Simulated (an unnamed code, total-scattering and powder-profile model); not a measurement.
# A powder scan of Co2AgS2

Simulated profile: kinematic lines, pseudo-Voigt shape with a Gaussian part from the instrument and a Lorentzian part 0.9λ/(D cos θ) + 4ε tan θ from the sample; no absorption or asymmetry.

Set-up: Cu Kα1+Kα2 X-rays, λ = 1.5406 Å (Kα1); 10° to 80° in steps of 0.01°; instrument width H² = U tan²θ + V tan θ + W with U = 0.0188, V = -0.00255, W = 0.0118 deg²; strongest peak 3000 counts, Poisson noise, background 2 % of it at low angle. The phase is pure Co2AgS2. The structure is made up (other elements in a known structure type) and was relaxed with DFT (PBEsol) in that symmetry; it need not be stable. Peaks picked from the smoothed scan:

```
2θ (°)  height  FWHM (°)
14.595     6.3     0.260
26.734    32.1     0.276
29.400    39.9     0.281
34.033    96.0     0.291
36.633     4.1     0.259
39.642   100.0     0.312
45.562    20.4     0.335
47.652     5.1     0.354
52.799    30.5     0.355
59.133    31.8     0.390
60.121     5.6     0.287
60.959     8.9     0.218
61.563    12.0     0.369
64.329    17.0     0.404
72.211     6.6     0.419
75.509     2.3     0.471
77.907     5.9     0.504
```

Picked widths are read at half the prominence, so those of peaks with close neighbours or at the end of the range are artefacts. Each line has a Kα2 partner, which isn't picked apart here.

Q: What cell do the peaks give, and how far can it be trusted?

On tetragonal axes (1/d² = (h² + k²)/a² + l²/c²) the peaks free of neighbours at other d are 14.595° = 002, 26.734° = 101, 29.400° = 004, 34.033° = 103, 36.633° = 110, 39.642° = 112, 45.562° = 105, 47.652° = 114, 52.799° = 200, 59.133° = 116, 64.329° = 213, 72.211° = 215, 75.509° = 109, 77.907° = 220. Least squares on the picked positions gives a = 3.4654 Å, c = 12.1503 Å, r.m.s. 0.0159° in 2θ. The other picked peaks are weak, overlap or lie at the end of the range, and are left out of the fit. Where Kα1 and Kα2 aren't resolved the maximum lies above the Kα1 position, which biases the cell low.

The simulation used a = 3.4668 Å, c = 12.1509 Å in I4/mmm, with crystallites of 40 nm; 20 lines above 0.2 % of the strongest lie in the range and 17 maxima were picked. The fitted edges miss the true ones by up to 0.0014 Å.

All indices obey h+k+l=2n, so the lattice is body-centred (I). The space group sets no further condition on zones or rows. Absences alone leave I4, I-4, I4/m, I422, I4mm, I-4m2, I-42m and I4/mmm; intensities must choose among them.

The run (unnamed code, cell relaxation, PBEsol, spin-polarised, Co2AgS2, 5 atoms, k-mesh 11×11×11, cutoff 420 eV) took 2.3 min on 4 threads of Arm Neoverse V1, shared host.

[Logs are printed without paths, hosts, clocks, repeated set-up lines and the standing remarks that a program may print on its own settings, such as how far it seeks lower states.]

[A formula made up here can match a known compound.]
